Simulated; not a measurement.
**KCl (Fm-3m):Be_K (+1), local modes and isotope shifts**

Which modes are local to Be_K in KCl (Fm-3m), and how do they shift with mass?

Method: plane-wave PAW DFT, PBE; finite-displacement force constants among the atoms nearest to a defect, the others at rest; PAW set soft_1.

**1. Set-up**

The cell holds 64 atoms: 31 K, 32 Cl and 1 Be. Its edges and angles: a = 12.757 Å, b = 12.757 Å, c = 12.757 Å, α = 90.0°, β = 90.0°, γ = 90.0°. It derives from KCl (space group Fm-3m). Nearest the centre at fractional (0.500, 0.500, 0.500): Be57 at 1.01 Å, Cl46 at 1.81 Å, Cl62 at 1.82 Å, Cl61 at 2.80 Å, Cl31 at 2.80 Å, Cl63 at 3.51 Å, Cl53 at 3.52 Å, K59 at 4.42 Å. The cell carries charge +1.

The cell's shortest repeat is 12.8 Å.

**2. Vibrational modes, charge +1**

Displacing only the atoms next to the defect is far cheaper than the whole cell and serves for modes that stay there; each atom costs up to six self-consistent solves.

The 5 atoms nearest to the defect's light atom are displaced in turn, the others stay at rest.

File phon.qp1/input.yaml:

```yaml
crystal:
  lattice:
    - [12.75714226, 0.0, 0.0]
    - [0.0, 12.75714226, 0.0]
    - [0.0, 0.0, 12.75714226]
  atoms:
    - { symbol: K, position: [-0.00065286756, 2.754723e-05, 0.00048773239] }
    - { symbol: K, position: [0.00147828558, 0.25083472317, 0.24964424408] }
    - { symbol: K, position: [0.25077657195, 2.824293e-05, 0.24936461882] }
    - { symbol: K, position: [0.2485704872, 0.24926977267, 0.00280593082] }
    - { symbol: Cl, position: [0.00210722291, 2.1316e-05, 0.25134816109] }
    - { symbol: Cl, position: [-0.00023149038, 0.25006353232, 7.325714e-05] }
    - { symbol: Cl, position: [0.25136011092, 2.275219e-05, 0.0009015302] }
    - { symbol: Cl, position: [0.25490158245, 0.25028512006, 0.25628153644] }
    - { symbol: K, position: [0.00103538552, 3.126613e-05, 0.49944147476] }
    - { symbol: K, position: [-0.00298304684, 0.24926963966, 0.75126526401] }
    - { symbol: K, position: [0.24697802856, 2.568502e-05, 0.75285855441] }
    - { symbol: K, position: [0.25082907433, 0.24910436233, 0.50240333202] }
    - { symbol: Cl, position: [-0.00106112074, 2.449582e-05, 0.74848133515] }
    - { symbol: Cl, position: [0.00730320994, 0.25009689485, 0.50089722612] }
    - { symbol: Cl, position: [0.26272426813, 9.31922e-06, 0.5012977766] }
    - { symbol: Cl, position: [0.25025509883, 0.25028366366, 0.74956920725] }
    - { symbol: K, position: [-0.00352073999, 0.50002645291, 0.00335358648] }
    - { symbol: K, position: [0.00147028834, 0.74921490757, 0.24964227911] }
    - { symbol: K, position: [0.26036280173, 0.50002064223, 0.24965071589] }
    - { symbol: K, position: [0.24854658923, 0.75077824856, 0.00281587975] }
    - { symbol: Cl, position: [0.00865485094, 0.50002779633, 0.25274767558] }
    - { symbol: Cl, position: [-0.00024291495, 0.74999396106, 8.816811e-05] }
    - { symbol: Cl, position: [0.24960732936, 0.50002629602, 0.00371877854] }
    - { symbol: Cl, position: [0.25490461307, 0.7497681427, 0.25629236851] }
    - { symbol: K, position: [0.0095756303, 0.49999663457, 0.50039275834] }
    - { symbol: K, position: [-0.00299105218, 0.75077830011, 0.75129316279] }
    - { symbol: K, position: [0.23391114125, 0.50001812605, 0.76594880983] }
    - { symbol: K, position: [0.2507744604, 0.75090231455, 0.50242307793] }
    - { symbol: Cl, position: [-0.00388573232, 0.50002688495, 0.75023761378] }
    - { symbol: Cl, position: [0.00728789813, 0.74993829721, 0.50090847526] }
    - { symbol: Cl, position: [0.2821659366, 0.50004704879, 0.5243310322] }
    - { symbol: Cl, position: [0.25023219604, 0.7497696927, 0.74959552746] }
    - { symbol: K, position: [0.50039997241, 2.714033e-05, -0.00120074368] }
    - { symbol: K, position: [0.50214467016, 0.26031078999, 0.24102428286] }
    - { symbol: K, position: [0.75250839766, 3.07184e-05, 0.24733705898] }
    - { symbol: K, position: [0.75019539149, 0.25083423, -0.00163836543] }
    - { symbol: Cl, position: [0.50122524418, 2.021317e-05, 0.25524045734] }
    - { symbol: Cl, position: [0.49894066224, 0.25009515887, -0.00744609339] }
    - { symbol: Cl, position: [0.74849161599, 1.901752e-05, -0.00225938225] }
    - { symbol: Cl, position: [0.74888451317, 0.24895098292, 0.25096080224] }
    - { symbol: K, position: [0.50461298279, -0.00040455675, 0.49524627728] }
    - { symbol: K, position: [0.49743433302, 0.24912984296, 0.74903243564] }
    - { symbol: K, position: [0.75047881086, 2.747543e-05, 0.74907244214] }
    - { symbol: K, position: [0.75879815212, 0.26033416475, 0.49770434086] }
    - { symbol: Cl, position: [0.49854004899, 6.28041e-06, 0.7371378875] }
    - { symbol: Cl, position: [0.49671547684, 0.35782755279, 0.50321539787] }
    - { symbol: Cl, position: [0.74461773971, 1.393189e-05, 0.49862217142] }
    - { symbol: Cl, position: [0.74356615754, 0.25027511622, 0.74494687164] }
    - { symbol: K, position: [0.49945147195, 0.49999932582, -0.00971718082] }
    - { symbol: K, position: [0.50214468922, 0.73970252661, 0.24097072705] }
    - { symbol: K, position: [0.74713960852, 0.50002357712, 0.25270445217] }
    - { symbol: K, position: [0.7502015956, 0.74921271623, -0.00162823311] }
    - { symbol: Cl, position: [0.50233301067, 0.50001310332, 0.22436835793] }
    - { symbol: Cl, position: [0.49893292443, 0.74994269974, -0.0074240999] }
    - { symbol: Cl, position: [0.74709313347, 0.50002453748, -0.00880258698] }
    - { symbol: Cl, position: [0.74886886359, 0.75111017357, 0.25097924949] }
    - { symbol: Be, position: [0.44385722139, 0.50008637646, 0.55602717953] }
    - { symbol: K, position: [0.49741718484, 0.75087466797, 0.74909713883] }
    - { symbol: K, position: [0.75013541985, 0.5000175887, 0.73946329672] }
    - { symbol: K, position: [0.75886039368, 0.73967956912, 0.49770852549] }
    - { symbol: Cl, position: [0.47548673911, 0.50003841664, 0.7177953557] }
    - { symbol: Cl, position: [0.4966682292, 0.64244660437, 0.5032562736] }
    - { symbol: Cl, position: [0.77549409183, 0.50001175528, 0.49749704022] }
    - { symbol: Cl, position: [0.74355809779, 0.74977492729, 0.74494755763] }
  host:
    repeats: [2, 2, 2]
    atoms:
      - { symbol: K, position: [0.0, 0.0, 0.0] }
      - { symbol: K, position: [0.0, 0.5, 0.5] }
      # ... 6 more atoms of the perfect host
total_charge: 1
basis:
  ecutwfc: 420
  xc_grid: 2
hamiltonian:
  xc: pbe
  pseudopotentials: { kind: paw, paw: { folder: soft_1 } }
kpoints:
  mp_grid: { grid: [1, 1, 1] }
scf:
  occupations: { method: fermi_dirac, width: 0.01 }
  max_iter: 80
output: {}
checkpoint:
  read: "../qp1.relax_smeared.run"
  write: "../phon.qp1.run"
  compress: false
  write_wavefunctions: false
  write_every: 100000
phonons:
  supercell: [1, 1, 1]
  displaced_sites: [30, 45, 56, 60, 61]
```

Run with:

```console
$ dft run input.yaml --threads 4 --pin off --max-ram 7536MiB --backend cpu --events-out ev --progress --plain --runs-dir out
```

Numbers of over 12 decimals in the logs are rounded to 6 here.

Output:

```text
[... repeated set-up lines and file paths are left out, and long positions are rounded to six places ...]
Engine: dft, aarch64-unknown-linux-gnu
Pseudopotentials: kind: paw
Pseudopotential: K, paw, valence charge 9, recommended cutoff 420 eV (normal), soft_1/K.paw
Pseudopotential: Cl, paw, valence charge 7, recommended cutoff 420 eV (normal), soft_1/Cl.paw
Pseudopotential: Be, paw, valence charge 2, recommended cutoff 420 eV (normal), soft_1/Be.paw
Functional definition: PBE
  parameter kappa = 0.804
  parameter beta = 0.066725
  exchange = pbe_x(kappa = kappa, mu = beta*pi^2/3)
  correlation = pbe_c(beta = beta)
Crystal: 64 atoms, lattice volume = 2076.157 Å³
Basis set: ecut = 420 eV, 40651 PW (Γ), exchange–correlation on 180×180×180 points (8 copies of the dense FFT grid, shifted against one another)
Bands: 316, of which v1, the nominal top of the filled ones, is band 252 counted from 1 (251 counted from 0)
Symmetry: 1 space group operations
k-points: 1
Non-local potential: K, projectors of the file, l = 0: 3, l = 1: 2, l = 2: 2
Non-local potential: Cl, projectors of the file, l = 0: 2, l = 1: 2, l = 2: 1
Non-local potential: Be, projectors of the file, l = 0: 2, l = 1: 2, l = 2: 1
PAW form: soft (Blöchl's): semilocal exchange-correlation on the pseudo side does not see the compensation charge
PAW one-centre angular grid: K, 110 points (default); XC on 64 Gauss nodes
PAW one-centre angular grid: Cl, 110 points (default); XC on 64 Gauss nodes
PAW one-centre angular grid: Be, 110 points (default); XC on 64 Gauss nodes
Initial density: read from a saved state, or passed on in memory by an earlier SCF of this step, an earlier step, the calling program or the single point that the run made first
Stability of the state it starts from, as read at its close in the unpolarized treatment: not read negative (Ritz values of 1 − χ₀K, real part plus size of imaginary part, from 1.1 to 1.9, by its mixing steps under no symmetry)
Initial wavefunctions: those read from a saved state, or passed on in memory by an earlier step or the calling program
Functional: x = pbe(κ = 0.804, μ = 0.219515), c = pbe(β = 0.066725)
iter 1 solved again at ethr=5.21e-12 eV; its pass at ethr=3.10e-3 eV (dr2=2.62e-8 eV) is discarded
SCF iter   1: F=—  HF=-82434.924983 eV  |F-HF|=—  |Δ(HF+E_count)|=         —  Δρ=8.92e-7  dr2=2.63e-8  ethr=5.21e-12  ⟨swp⟩=3.0  Hψ=881  notcnv=0
preconditioner: auto → Resta (q_TF=auto, 2.155 Å⁻¹)  ε∞=2.5  [insulator: Δε(μ)=4.596 eV  Ē_g=14.020 eV  σ=0.010 eV  W_gap=1.00  n_scr=364 (ndim 8)  ℏωp=17.1 eV  f_vac=0.117  D(μ)=0.00/eV (n_scr^D=0)  ε∞_Penn≈2.5]
SCF iter   2: F=—  HF=-82434.924983 eV  |F-HF|=—  |Δ(HF+E_count)|=   2.72e-9  Δρ=3.95e-7  dr2=6.16e-9  ethr=5.21e-12  ⟨swp⟩=2.0  Hψ=402  notcnv=0
SCF iter   3: F=—  HF=-82434.924983 eV  |F-HF|=—  |Δ(HF+E_count)|=   3.45e-9  Δρ=1.33e-7  dr2=9.49e-10  ethr=1.22e-12  ⟨swp⟩=2.0  Hψ=411  notcnv=0
SCF iter   4: F=-82434.924983 eV  HF=-82434.924983 eV  |F-HF|=4.37e-11  |Δ(HF+E_count)|=  3.06e-10  Δρ=3.94e-8  dr2=3.60e-11  ethr=1.00e-12  ⟨swp⟩=4.0  Hψ=1202  notcnv=0
SCF 1 converged in 4 iterations: F = -82434.924983 eV  dr2 = 3.60e-11
[...]
SCF 2 converged in 8 iterations: F = -82434.924975 eV  dr2 = 6.22e-13
[...]
SCF 3 converged in 10 iterations: F = -82434.924957 eV  dr2 = 2.45e-12
[...]
SCF 4 converged in 7 iterations: F = -82434.924976 eV  dr2 = 1.89e-12
[...]
SCF 5 converged in 10 iterations: F = -82434.924974 eV  dr2 = 2.42e-12
[...]
SCF 6 converged in 7 iterations: F = -82434.924981 eV  dr2 = 2.07e-12
[...]
SCF 7 converged in 10 iterations: F = -82434.924973 eV  dr2 = 2.72e-12
[...]
SCF 8 converged in 8 iterations: F = -82434.924960 eV  dr2 = 1.08e-12
[...]
SCF 9 converged in 10 iterations: F = -82434.924967 eV  dr2 = 3.34e-12
[...]
SCF 10 converged in 8 iterations: F = -82434.924957 eV  dr2 = 1.47e-12
[...]
SCF 11 converged in 10 iterations: F = -82434.924954 eV  dr2 = 2.03e-12
[...]
SCF 12 converged in 8 iterations: F = -82434.924972 eV  dr2 = 1.03e-12
[...]
SCF 13 converged in 10 iterations: F = -82434.924956 eV  dr2 = 2.23e-12
[...]
SCF 14 converged in 7 iterations: F = -82434.924974 eV  dr2 = 2.12e-12
[...]
SCF 27 converged in 10 iterations: F = -82434.924983 eV  dr2 = 2.48e-12
[...]
SCF 28 converged in 7 iterations: F = -82434.924980 eV  dr2 = 4.37e-12
[...]
SCF 29 converged in 10 iterations: F = -82434.924955 eV  dr2 = 2.39e-12
[...]
SCF 30 converged in 7 iterations: F = -82434.924984 eV  dr2 = 2.56e-12
[...]
SCF 31 converged in 10 iterations: F = -82434.924967 eV  dr2 = 2.49e-12
SCF converged after 4 iterations
Free energy (F): -82434.924983 eV
Harris-Foulkes:  -82434.924983 eV  (|F-HF|=4.37e-11)
Internal energy: -82434.924983 eV  (E = F + TS)
E sigma→0 (E₀):  -82434.924983 eV
Fermi energy:    3.080499 eV
--- Per-component energies (eV) ---
  E_band       = -4300.273998
  E_kinetic    = 12819.036842
  E_local      = -26987.910137  (includes V_loc(G=0)·N_el)
  E_nonlocal   = 1392.901840
  E_hartree    = 9189.979683
  E_xc         = -7677.082364
  E_vxc        = -8899.470331  (∫ρ·V_xc dr)
  E_paw        = -45396.648355  (= ΣΔE_a)
  E_vpaw       = -1004.794889  (= ΣTr[D̂ρ^β])
  E_aug_tail   = 0.003271  (compensation charges beyond the density's cutoff)
  E_ewald      = -25775.205763
  E_smearing   = -0.000000  (= −TS)
  E_closure    = -0.000000  (closes the sum)
  E_deformation_potential = 9.397845  (in the stress; not in F)
  Σ components = -82434.924983   (vs F -82434.924983, Δ=0.00e0)
--- Forces (eV/Å), atoms counted from 1 ---
  atom   1  K      0.00012374     0.00007976     0.00001171
  atom   2  K     -0.00023768     0.00163638     0.00131802
  [... 16 atoms left out ...]
  atom  19  K      0.00166357     0.00008152     0.00208036
  [... 11 atoms left out ...]
  atom  31  Cl     0.00360766     0.00035596     0.00159354
  [... 14 atoms left out ...]
  atom  46  Cl    -0.00328968     0.00507664     0.00336194
  [... 4 atoms left out ...]
  atom  51  K     -0.00135630    -0.00004926     0.00125413
  [... 1 atom left out ...]
  atom  53  Cl    -0.00154454     0.00003178    -0.00241790
  [... 3 atoms left out ...]
  atom  57  Be    -0.00149339     0.00064348     0.00319448
  [... 1 atom left out ...]
  atom  59  K     -0.00140035     0.00010311    -0.00142528
  [... 1 atom left out ...]
  atom  61  Cl    -0.00100019     0.00068563    -0.00682329
  atom  62  Cl    -0.00416589    -0.00741032     0.00456626
  atom  63  Cl     0.00253011     0.00006051     0.00175828
  [... 1 atom left out ...]
  max |Σ_I F_I| component: 5.07e-6 eV/Å
--- Band table (eV) ---
  k-point 0: bands = ["-27.4118", "-26.9805", "-26.9800", "-26.9789", [... 308 left out ...] "8.8648", "8.8746", "8.9559", "8.9812"]
--- Phonons: 30 displaced members + reference (amplitude 0.0025 Å, Σ member SCF iterations 260) ---
  symmetry images taken by strict's conditions (phonons.symmetry_images: auto; settled by no image being taken that strict refuses)
  force constants formed among 5 of 64 sites (Cl 30, Cl 45, Be 56, Cl 60, Cl 61); the other 59 at rest. The modes move the named sites alone.
  the frequencies, the zero-point energy and the sums are of the block with the acoustic sum rule laid on its rows. Row sums over every site: 3.1e-4 eV/Å² at the most
  transpose residual: 6.9e-5 eV/Å²
  largest component of a force at the reference: 7.4e-3 eV/Å on a named site, 5.0e-3 eV/Å on a site at rest
  frequencies among the named sites at Γ of the cell (cm⁻¹): 56.82 65.96 68.10 82.80 83.74 89.81 122.92 158.35 169.19 191.91 199.12 269.60 446.33 457.56 537.96
  unstable modes among the named sites: 0
  frequencies as built, with no sum rule (cm⁻¹): 56.81 65.96 68.09 82.79 83.74 89.80 122.92 158.35 169.18 191.91 199.11 269.60 446.33 457.55 537.95
  zero-point energy: 0.185987 eV/cell   skipped modes (ω ≤ 0): 0
  not written: the harmonic force-constant file, the file of eigenvectors (these modes' are written with the force constants), the density of states and the dispersion, which are of every site
```

Elapsed: 8.7 min, on 4 threads of Arm Neoverse V1, shared host; peak memory 2.3 GiB.

Frequencies (cm⁻¹): 57, 66, 68, 83, 84, 90, 123, 158, 169, 192, 199, 270, 446, 458, 538.

The highest modes, neighbours within 0.3 cm⁻¹ together, with the atoms that hold the largest share of the mass-weighted motion:

| mode (cm⁻¹) | modes | mostly on | share |
| --- | --- | --- | --- |
| 538 | 1 | Be57 | 0.91 |
| 458 | 1 | Be57 | 0.91 |
| 446 | 1 | Be57 | 0.92 |
| 270 | 1 | 4 Cl atoms | 1.00 |
| 199 | 1 | 4 Cl atoms | 0.97 |
| 192 | 1 | 4 Cl atoms | 0.98 |
| 169 | 1 | 4 Cl atoms | 0.98 |
| 158 | 1 | 4 Cl atoms | 1.00 |
| 123 | 1 | 4 Cl atoms | 1.00 |
| 90 | 1 | 2 Cl atoms | 0.94 |
| 84 | 1 | 4 Cl atoms | 0.98 |
| 83 | 1 | 4 Cl atoms | 1.00 |

Displacements in the mode at 538 cm⁻¹, the longest set to 1:

| atom | x | y | z |
| --- | --- | --- | --- |
| Be57 | 0.00 | -1.00 | 0.00 |
| Cl46 | -0.03 | 0.10 | 0.03 |
| Cl62 | 0.03 | 0.10 | -0.03 |
| Cl31 | 0.00 | 0.02 | 0.00 |
| Cl61 | 0.00 | 0.02 | 0.00 |

The same force constants with one atom's mass changed (harmonic; one of equivalent atoms and modes; a selection: the three modes with most weight on each atom were tried, and rows pass where the shift fits the atom's share).

| atom | mass (u) | new mass (u) | mode (cm⁻¹) | with the new mass (cm⁻¹) | old over new |
| --- | --- | --- | --- | --- | --- |
| Cl31 | 35.450 | 36.966 | 192 | 190 | 1.007 |
| Cl31 | 35.450 | 36.966 | 158 | 157 | 1.007 |
| Cl31 | 35.450 | 36.966 | 90 | 89 | 1.010 |
| Cl46 | 35.450 | 36.966 | 83 | 82 | 1.007 |
| Cl46 | 35.450 | 36.966 | 66 | 65 | 1.011 |
| Cl46 | 35.450 | 36.966 | 57 | 56 | 1.007 |

**3. Outcome**

| Item | Value |
| --- | --- |
| atoms displaced | 5 |
| highest modes | 538, 458, 446, 270 cm⁻¹ |
| highest mode lies on | Be57, share 0.91 |

**Reading.** The highest mode among the displaced atoms lies at 538 cm⁻¹, with a share of 0.91 on Be57. More than 3 % above the host's highest zone-centre mode (197 cm⁻¹, from a linear-response run of the host's unit cell, which may be at another functional or a lower cutoff, so it is good to some per cent) lie 538 cm⁻¹ (Be57), 458 cm⁻¹ (Be57), 446 cm⁻¹ (Be57), 270 cm⁻¹ (4 Cl atoms). A mode above the host's spectrum can't spread into the crystal, and holding atoms can only lower the highest mode, so that one is local unless the host has higher modes off the zone centre. In the relaxed cell the nearest neighbours of Be57 are Cl46 at 2.05 Å, Cl62 at 2.05 Å and Cl31 at 2.10 Å. Limits: harmonic modes at zero temperature, the far atoms held, one cell of 64 atoms sampled at the zone centre, and PBE's own bond lengths, which move frequencies by a few per cent.

[Logs are printed without paths, hosts, clocks, repeated set-up lines and the standing remarks that a program may print on its own settings, such as how far it seeks lower states.]

[Hosts, paths, dates, database ids (printed as entryN), source tags and the programs' standing remarks are cut or masked in the printed files.]

[For some hosts the program warned that the k-mesh of the response run may be too coarse for force constants and the static dielectric constant; such warnings are not shown here.]
